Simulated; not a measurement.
# BiAs (buckled honeycomb monolayer): band gap by G0W0 on PBEsol

Wanted: the gap of BiAs (buckled honeycomb monolayer) with a many-body correction, and the time that it takes.

Program: an electronic-structure code. Level of theory: PBEsol, then G0W0 on it, plane waves, PAW. Results are calculated unless marked as measured.

## (1) The starting structure

The cell holds 2 atoms: 1 As and 1 Bi. Cell: a = 3.847 Å, b = 3.847 Å, c = 30.100 Å, α = 90.0°, β = 90.0°, γ = 120.0°. Vacuum lies along c.

The start is a generated structure, not a measured one. Spin-orbit coupling is left out unless a step names it. The Coulomb interaction is cut off across the vacuum.

The logs state that the PAW files were generated under PBE.

## (2) Relaxing the structure

The structure is relaxed first.

This step: DFT, PBEsol, plane waves, PAW; PAW set soft_1.

The input, input.yaml:

```yaml
crystal:
  lattice:
    - [3.847154442, 0.0, 0.0]
    - [-1.923577221, 3.3317334791, 0.0]
    - [0.0, 0.0, 30.1]
  atoms:
    - { symbol: As, position: [0.3333333333, 0.6666666667, 0.4757597097] }
    - { symbol: Bi, position: [0.6666666667, 0.3333333333, 0.5242402903] }
  periodic: [true, true, false]
kpoints:
  mp_grid: { grid: [6, 6, 1] }
hamiltonian:
  xc: pbesol
  pseudopotentials: { kind: paw, paw: { folder: soft_1 }, xc_functional: pbe }
scf:
  occupations: { method: fermi_dirac, width: 0.02 }
relax:
  f_tol: 0.01
  max_steps: 100
  cell: {}
```

Started as:

```console
> dft run input.yaml --threads 4 --pin off --max-ram 17510MiB --backend cpu --events-out ev --progress --plain --runs-dir out
```

Numbers of over 12 decimals in the logs are rounded to 6 here.

The program printed:

```text
Engine: dft, x86_64-unknown-linux-gnu
Pseudopotentials: kind: paw
Pseudopotential: As, paw, valence charge 15, recommended cutoff 420 eV (normal), soft_1/As.paw
Pseudopotential: Bi, paw, valence charge 15, recommended cutoff 420 eV (normal), soft_1/Bi.paw
Functional definition: PBEsol
  exchange = pbesol_x
  correlation = pbesol_c
Crystal: 2 atoms, lattice volume = 385.813 Å³
Basis set: ecut = 420 eV, 7517 PW (Γ), exchange–correlation on 54×54×432 points (8 copies of the dense FFT grid, shifted against one another)
Bands: 19, of which v1, the nominal top of the filled ones, is band 15 counted from 1 (14 counted from 0)
Symmetry: 6 space group operations
Space group: P3m1 (ITA 156), of the structure as read, at distance tolerance 7.3e-5 Å
k-points: 7 of 36 (time reversal used)
Non-local potential: As, projectors of the file, l = 0: 2, l = 1: 2, l = 2: 3, l = 3: 1
Non-local potential: Bi, projectors of the file, l = 0: 2, l = 1: 2, l = 2: 2, l = 3: 1
PAW form: soft (Blöchl's): semilocal exchange-correlation on the pseudo side does not see the compensation charge
PAW frozen core: As, regenerated for the run's functional, and the local potential with it (the file was generated under x = pbe(κ = 0.804, μ = 0.219515), c = pbe(β = 0.066725))
PAW frozen core: Bi, regenerated for the run's functional, and the local potential with it (the file was generated under x = pbe(κ = 0.804, μ = 0.219515), c = pbe(β = 0.066725))
PAW one-centre angular grid: As, 590 points (default); XC on 64 Gauss nodes
PAW one-centre angular grid: Bi, 590 points (default); XC on 64 Gauss nodes
Initial density: superposition of atomic densities (neutral atoms: chi_scale 0, normalization atom)
Initial wavefunctions: pseudopotential atomic-orbital guess
Functional: x = pbesol(κ = 0.804, μ = 0.123457), c = pbesol(β = 0.046)
SCF iter   1: F=—  HF=-17057.215797 eV  |F-HF|=—  |Δ(HF+E_count)|=         —  Δρ=1.09e-2  dr2=1.47e0  ethr=3.10e-3  ⟨swp⟩=14.0  Hψ=1131  notcnv=0
preconditioner: auto → none  [insulator: Δε(μ)=1.591 eV  Ē_g=9.360 eV  σ=0.020 eV  W_gap=1.00  n_scr=16 (ndim 8)  ℏωp=6.0 eV  f_vac=0.797  D(μ)=0.00/eV (n_scr^D=0)  ε∞_Penn≈1.4]
SCF iter   2: F=—  HF=-17058.220876 eV  |F-HF|=—  |Δ(HF+E_count)|=    1.01e0  Δρ=1.50e-2  dr2=1.13e1  ethr=3.10e-3  ⟨swp⟩=6.1  Hψ=415  notcnv=0  recentre
SCF iter   3: F=—  HF=-17057.048021 eV  |F-HF|=—  |Δ(HF+E_count)|=    1.17e0  Δρ=6.72e-3  dr2=4.34e-1  ethr=3.10e-3  ⟨swp⟩=4.7  Hψ=454  notcnv=0
SCF iter   4: F=—  HF=-17056.987612 eV  |F-HF|=—  |Δ(HF+E_count)|=   6.04e-2  Δρ=2.96e-3  dr2=2.54e-2  ethr=1.45e-3  ⟨swp⟩=3.3  Hψ=202  notcnv=0
SCF iter   5: F=—  HF=-17056.983550 eV  |F-HF|=—  |Δ(HF+E_count)|=   4.06e-3  Δρ=3.98e-4  dr2=2.14e-3  ethr=8.45e-5  ⟨swp⟩=4.7  Hψ=289  notcnv=0
SCF iter   6: F=—  HF=-17056.983264 eV  |F-HF|=—  |Δ(HF+E_count)|=   2.86e-4  Δρ=1.99e-4  dr2=5.92e-5  ethr=7.15e-6  ⟨swp⟩=2.7  Hψ=242  notcnv=0
SCF iter   7: F=—  HF=-17056.983311 eV  |F-HF|=—  |Δ(HF+E_count)|=   4.63e-5  Δρ=6.77e-5  dr2=8.53e-6  ethr=1.97e-7  ⟨swp⟩=3.0  Hψ=271  notcnv=0
SCF iter   8: F=—  HF=-17056.983313 eV  |F-HF|=—  |Δ(HF+E_count)|=   2.15e-6  Δρ=1.17e-5  dr2=5.73e-7  ethr=2.84e-8  ⟨swp⟩=3.6  Hψ=279  notcnv=0
SCF iter   9: F=—  HF=-17056.983313 eV  |F-HF|=—  |Δ(HF+E_count)|=   2.81e-8  Δρ=4.19e-6  dr2=1.35e-7  ethr=3.33e-10  ⟨swp⟩=7.1  Hψ=604  notcnv=0
SCF iter  10: F=-17056.983313 eV  HF=-17056.983313 eV  |F-HF|=3.67e-10  |Δ(HF+E_count)|=   1.52e-9  Δρ=4.21e-7  dr2=6.96e-10  ethr=3.33e-10  ⟨swp⟩=5.0  Hψ=436  notcnv=0
SCF 1 converged in 10 iterations: F = -17056.983313 eV  dr2 = 6.96e-10
  greatest PAW one-centre occupation: 0.999 electrons in one spin orbital (limit 2), on the As atom at site 0 (counted from 0), in its partial waves of l = 2
relax step   1: F+E_penalty+E_count = -17056.98331284 eV  Δ(F+E_penalty+E_count) = +0.000e0 eV  max|allowed force component| = 1.300e0 eV/Å  Δτ_max = 0.0000 Å  P = +2.384 N/m  Ω = 385.813 Å³  fix = [c, alpha, beta]  reactions: c +0.000 N/m  (10 SCF iters, dr2 threshold 1.00e-7 eV, accepted)
[...]
relax step   2: F+E_penalty+E_count = -17056.70768444 eV  Δ(F+E_penalty+E_count) = +2.756e-1 eV  max|allowed force component| = 2.214e0 eV/Å  Δτ_max = 0.1950 Å  P = -1.151 N/m  Ω = 389.855 Å³  energy of the carried Pulay correction = -6.479e-5 eV  fix = [c, alpha, beta]  (8 SCF iters, dr2 threshold 2.00e-7 eV, rejected (line search))
[...]
relax step   3: F+E_penalty+E_count = -17057.06903443 eV  Δ(F+E_penalty+E_count) = -8.572e-2 eV  max|allowed force component| = 3.054e-1 eV/Å  Δτ_max = 0.0640 Å  P = +0.130 N/m  Ω = 396.340 Å³  energy of the carried Pulay correction = -1.673e-4 eV  fix = [c, alpha, beta]  reactions: c +0.000 N/m  (11 SCF iters, accepted)
[...]
relax step   4: F+E_penalty+E_count = -17057.07557121 eV  Δ(F+E_penalty+E_count) = -6.537e-3 eV  max|allowed force component| = 4.402e-2 eV/Å  Δτ_max = 0.0161 Å  P = +0.144 N/m  Ω = 399.716 Å³  energy of the carried Pulay correction = -2.200e-4 eV  fix = [c, alpha, beta]  reactions: c +0.000 N/m  (6 SCF iters, dr2 threshold 2.00e-7 eV, accepted)
[...]
relax step   5: F+E_penalty+E_count = -17057.07616760 eV  Δ(F+E_penalty+E_count) = -5.964e-4 eV  max|allowed force component| = 1.026e-2 eV/Å  Δτ_max = 0.0048 Å  P = +0.052 N/m  Ω = 402.042 Å³  energy of the carried Pulay correction = -2.561e-4 eV  fix = [c, alpha, beta]  reactions: c +0.000 N/m  (6 SCF iters, dr2 threshold 1.21e-7 eV, accepted)
[...]
relax step   6: F+E_penalty+E_count = -17057.07619506 eV  Δ(F+E_penalty+E_count) = -2.746e-5 eV  max|allowed force component| = 4.361e-3 eV/Å  Δτ_max = 0.0003 Å  P = +0.009 N/m  Ω = 402.696 Å³  energy of the carried Pulay correction = -2.662e-4 eV  fix = [c, alpha, beta]  reactions: c +0.000 N/m  (6 SCF iters, dr2 threshold 6.57e-9 eV, accepted)
[...]
relax step   7: F+E_penalty+E_count = -17057.07646533 eV  Δ(F+E_penalty+E_count) = -2.703e-4 eV  max|allowed force component| = 4.258e-3 eV/Å  Δτ_max = 0.0000 Å  P = +0.010 N/m  Ω = 402.696 Å³  fix = [c, alpha, beta]  reactions: c +0.000 N/m  stress off target by 9.75e-3 N/m on what of the cell is left free  SCF on the basis re-selected at this cell (its energy is not comparable with the rows above)  (8 SCF iters)
basis re-selected at this cell: Δ(F+E_penalty+E_count) = -2.703e-4 eV, ΔP = +0.001 N/m vs the last step (what re-selecting the basis moved, of the pressure what is left beyond the Pulay correction that the steps carried, after the strain that the cell walked since its last selection, with what the two solves' SCF thresholds leave and, on support functions, any second-order correction that the steps lacked; it is no m [...]
SCF converged after 8 iterations
Free energy (F): -17057.076465 eV
Harris-Foulkes:  -17057.076465 eV  (|F-HF|=2.25e-8)
Internal energy: -17057.076465 eV  (E = F + TS)
E sigma→0 (E₀):  -17057.076465 eV
Fermi energy:    -4.203197 eV
--- Per-component energies (eV) ---
  E_band       = -768.433413
  E_kinetic    = 350.995975
  E_local      = -42827.756883  (includes V_loc(G=0)·N_el)
  E_nonlocal   = 18.478314
  E_hartree    = 21150.991354
  E_xc         = -218.948680
  E_vxc        = -202.698656  (∫ρ·V_xc dr)
  E_paw        = -12480.953383  (= ΣΔE_a)
  E_vpaw       = -409.435206  (= ΣTr[D̂ρ^β])
  E_aug_tail   = 0.000204  (compensation charges beyond the density's cutoff)
  E_ewald      = 16949.060409
  E_core_change = 1.056224  (= ΣΔE_core)
  E_smearing   = -0.000000  (= −TS)
  E_closure    = 0.000000  (closes the sum)
  Σ components = -17057.076465   (vs F -17057.076465, Δ=0.00e0)
--- Forces (eV/Å), atoms counted from 1 ---
  atom   1  As     0.00000000     0.00000000    -0.00425776
  atom   2  Bi     0.00000000    -0.00000000     0.00425784
  max |Σ_I F_I| component: 7.72e-8 eV/Å
--- 2D stress c σ (N/m, compression-positive) ---
        0.009752      -0.000000       0.000000
       -0.000000       0.009752      -0.000000
        0.000000      -0.000000       0.000000
  P = ½ c Tr σ = 0.0098 N/m
--- Relaxed structure (6 steps of the walk, 5 accepted, 1 SCFs on fresh bases) ---
  F+E_penalty+E_count = -17057.07646533 eV   max|allowed force component| = 4.258e-3 eV/Å   (the final SCF, on the basis selected at the relaxed cell)
  cell:  # Å, volume = 402.6962 Å³
    - [3.930431, 0.0, 0]
    - [-1.965216, 3.403853, 0]
    - [0, 0, 30.1]
  atoms:
    - { symbol: As, position: [0.333333, 0.666667, 0.474336] }
    - { symbol: Bi, position: [0.666667, 0.333333, 0.525664] }
```

Wall time 6.5 s (4 threads of Intel Xeon 6975P-C (Granite Rapids), shared host); peak memory 0.66 GiB; 21 s of CPU time.

Step by step:

```csv
step,energy less that of the first step (eV),largest force component (eV/Å),volume (Å³)
1,0.0000,1.3000,385.81
2,0.2756,2.2144,389.86
3,-0.0857,0.3054,396.34
4,-0.0923,0.0440,399.72
5,-0.0929,0.0103,402.04
6,-0.0929,0.0044,402.70
7*,-0.0932,0.0043,402.70
```

Relaxation steps marked * repeat the geometry before them on a plane-wave basis chosen anew for their cell, so energy and pressure can jump there. Relaxation step 2 was tried and not accepted.

Forces are held to the 6 operations that the run works with; a distortion that breaks them can't arise in this run.

```csv
cell as run,before,after,change
a (Å),3.847,3.930,+2.2 %
b (Å),3.847,3.930,+2.2 %
```

The atoms that moved most (Å, along periodic axes as changes of fractional coordinates times the final cell, across vacuum about the mean position):

```csv
atom,dx,dy,dz,length
As1,0.000,0.000,-0.043,0.043
Bi2,0.000,0.000,0.043,0.043
```

Final coordinates:

```cif
data_structure
_symmetry_space_group_name_H-M 'P 1'
_symmetry_Int_Tables_number 1
_cell_length_a 3.9304
_cell_length_b 3.9304
_cell_length_c 30.1000
_cell_angle_alpha 90.000
_cell_angle_beta 90.000
_cell_angle_gamma 120.000
_cell_volume 402.70
loop_
_atom_site_label
_atom_site_type_symbol
_atom_site_fract_x
_atom_site_fract_y
_atom_site_fract_z
_atom_site_occupancy
As1 As 0.33333 0.66667 0.47434 1
Bi2 Bi 0.66667 0.33333 0.52566 1
```

## (3) The PBEsol band structure

Levels along a band path and on the mesh show where this functional puts the band edges.

The cell differs from the one that the last finished run ended in (c 30.100 → 26.300 Å).

The input, input.yaml:

```yaml
crystal:
  lattice:
    - [3.9304314177, 0.0, 0.0]
    - [-1.9652157088, 3.4038534556, 0.0]
    - [0.0, 0.0, 26.3]
  atoms:
    - { symbol: As, position: [0.3333333333, 0.6666666667, 0.4706278333] }
    - { symbol: Bi, position: [0.6666666667, 0.3333333333, 0.5293721667] }
  periodic: [true, true, false]
kpoints:
  mp_grid: { grid: [6, 6, 1] }
  band_path:
    path:
      - [0, 0, 0]
      - [0.5, 0, 0]
      - [0.3333333333333, 0.3333333333333, 0]
      - [0, 0, 0]
    npoints: 10
hamiltonian:
  xc: pbesol
  pseudopotentials: { kind: paw, paw: { folder: soft_1 }, xc_functional: pbe }
scf:
  occupations: { method: fermi_dirac, width: 0.02 }
  n_extra_bands: 4
output:
  eigenvalues: true
  forces: true
  stress: true
  write_density: true
  write_potential: true
  elf: true
  volumetric_format: npy
```

The program printed:

```text
[...]
Crystal: 2 atoms, lattice volume = 351.858 Å³
Basis set: ecut = 420 eV, 6951 PW (Γ), exchange–correlation on 54×54×360 points (8 copies of the dense FFT grid, shifted against one another)
Bands: 19, of which v1, the nominal top of the filled ones, is band 15 counted from 1 (14 counted from 0)
Symmetry: 6 space group operations
[...]
k-points: 7 of 36 (time reversal used)
[...]
SCF iter   1: F=—  HF=-17057.313429 eV  |F-HF|=—  |Δ(HF+E_count)|=         —  Δρ=1.10e-2  dr2=1.63e0  ethr=3.10e-3  ⟨swp⟩=13.6  Hψ=1126  notcnv=0
[...]
SCF iter  10: F=-17057.076463 eV  HF=-17057.076463 eV  |F-HF|=2.44e-10  |Δ(HF+E_count)|=   6.74e-9  Δρ=5.51e-7  dr2=1.54e-9  ethr=3.33e-10  ⟨swp⟩=11.6  Hψ=903  notcnv=0
SCF 1 converged in 10 iterations: F = -17057.076463 eV  dr2 = 1.54e-9
[...]
NSCF: frozen V_eff on 31 k-points
SCF converged after 10 iterations
Free energy (F): -17057.076463 eV
[...]
Internal energy: -17057.076463 eV  (E = F + TS)
E sigma→0 (E₀):  -17057.076463 eV
Fermi energy:    -4.203141 eV
[...]
--- Forces (eV/Å), atoms counted from 1 ---
  atom   1  As    -0.00000000     0.00000000    -0.00426026
  atom   2  Bi     0.00000000     0.00000000     0.00426252
  max |Σ_I F_I| component: 2.26e-6 eV/Å
--- 2D stress c σ (N/m, compression-positive) ---
        0.009783      -0.000000       0.000000
       -0.000000       0.009783       0.000000
        0.000000       0.000000       0.000000
  P = ½ c Tr σ = 0.0098 N/m
--- Band table (eV; the first three rows and the last of 7) ---
  k-point 0: bands = [... 11 lower, -12.5389, -5.4841, -4.7689, -4.7689, -3.6510, -1.4671, -1.4671, -0.7593]
  k-point 1: bands = [... 11 lower, -12.5989, -6.7059, -5.3841, -5.3180, -3.0379, -1.5828 (-1.5828°), -1.0388, -0.3206]
  k-point 2: bands = [... 11 lower, -13.1745, -8.0513, -6.0885, -5.7855, -3.5323, -1.5205, -0.7854, 0.4917]
  k-point 6: bands = [... 11 lower, -14.5921, -8.5582, -6.8718, -6.7284, -3.1695, -1.3249, -0.7135, 2.2115]
  ° read free of the cell's end (the report's vacuum.weakly_bound_levels)
```

Run time: 2.1 s. Hardware: 4 threads; peak memory 0.63 GiB; 7.3 s of CPU time.

The column dr2 measures how far the density is from self-consistency, as an energy; F and HF (Harris–Foulkes) agree once it is small.

Numbers from this step:

```
filled bands                    : 15
gap                             : 1.118 eV
valence top at                  : Γ
conduction bottom at            : Γ
least direct gap                : 1.118 eV
cell height                     : 26.3 Å
thickness between outer atoms   : 1.545 Å
ionisation potential (top face) : 4.297 eV
electron affinity (top face)    : 3.179 eV
```

Over mesh and path the gap is 1.118 eV, direct, at k = Γ.

Electronic bands along the path, in eV, zero at the top of the highest nominally filled band:

```csv
point,band 12,band 13,band 14,band 15,band 16,band 17,band 18,band 19
Γ,-7.77,-0.72,0.00,0.00,1.12,3.30,3.30,4.01
halfway,-8.01,-2.81,-0.97,-0.67,1.29,3.46,3.93,4.82
M,-9.24,-3.37,-1.68,-1.62,1.61,2.70,3.96,5.51
halfway,-9.38,-3.46,-2.27,-1.68,2.10,3.17,3.45,5.98
K,-9.82,-3.79,-2.10,-1.96,1.60,3.44,4.06,6.98
halfway,-8.15,-2.82,-1.98,-0.64,2.12,3.04,3.80,5.08
Γ,-7.77,-0.72,0.00,0.00,1.12,3.30,3.30,4.01
```

The electronic bands as a text plot (rows in eV, shown from -8.0 to 4.0 only):

```
    3.8 |+    ++++++++++++++++++++  ++++       ++++++++++++++   +
    3.3 |+++++++++++++++          +++++++++++++     ++       ++++
    2.8 |   ++          +++++++++++            +++++  +++++++
    2.3 |                       ++++           ++++++++++++++
    1.8 |   ++++++        ++++++    +++++++++++              +++
    1.3 |+++      ++++++++                                      +
    0.8 |
    0.3 |
   -0.2 |*******                                           ******
   -0.7 |*************                            ***************
   -1.2 |   **      ******                   *****    ***  **
   -1.7 |     **        *********************       **   **
   -2.2 |       **                ***********         ***
   -2.7 |         **                         *********
   -3.2 |           ****************         *****
   -3.7 |                           *********
   -4.2 |
   -4.7 |
   -5.2 |
   -5.7 |
   -6.2 |
   -6.7 |
   -7.2 |
   -7.7 |*********                                    ***********
         Γ                   M           K                      Γ
```

Electrostatic potential energy in the ca plane at fractional y = 0.333, with atoms of Bi within 0.2 Å of it. With pseudopotentials it is smooth inside the atoms' cores, unlike the true potential.

Ten even steps from '0' (-43 eV) to '9' (0 eV), each cell a mean:
```
99999999999999999999987645789999999999999999
99999999999999999999974000379999999999999999
99999999999999999999861000058999999999999999
99999999999999999999861000058999999999999999
99999999999999999999973000278999999999999999
99999999999999999999987534689999999999999999
99999999999999999999888888899999999999999999
99999999999999999998888999999999999999999999
99999999999999999998888999999999999999999999
99999999999999999998888888899999999999999999
```
Columns run along c (16.0 Å, from fractional 0.20 to 0.80 of the cell; values clipped at the 3rd and 97th percentile), rows up along a (3.9 Å). Atoms in or near the plane, at fractional coordinates: Bi at (0.53, 0.67).

ELF in the ca plane at fractional y = 0.333, with atoms of Bi within 0.2 Å of it. It is the smooth field of the valence electrons, not physical close to the nuclei.

Ten even steps from '0' (0.00) to '9' (0.72), each cell a mean:
```
00000000000000001245665556788642000000000000
00000000000000000012444434689974200000000000
00000000000000000001344211579985310000000000
00000000000000000001344221479986310000000000
00000000000000000012444434689974200000000000
00000000000000001235565556788742100000000000
00000000000000024677776555554210000000000000
00000000000000136898876532110000000000000000
00000000000000146898876432110000000000000000
00000000000000124678776544543210000000000000
```
Columns run along c (16.0 Å, from fractional 0.20 to 0.80 of the cell), rows up along a (3.9 Å). Atoms in or near the plane, at fractional coordinates: Bi at (0.53, 0.67).

(Continued in part 2 of 2.)

[Paths, hosts, dates, memory and timing lines, banners, echoed tables and standing remarks are left out of the program output.]

[Logs are printed without paths, hosts, clocks, repeated set-up lines and the standing remarks that a program may print on its own settings, such as how far it seeks lower states.]

[Runs of the session that timed out or met a known fault of the program may be left out.]

[Cells called generated may have been cut or substituted from an entry of the Crystallography Open Database or the Materials Project.]

[Hosts, paths, dates, database ids (printed as entryN), source tags and the programs' standing remarks are cut or masked in the printed files.]
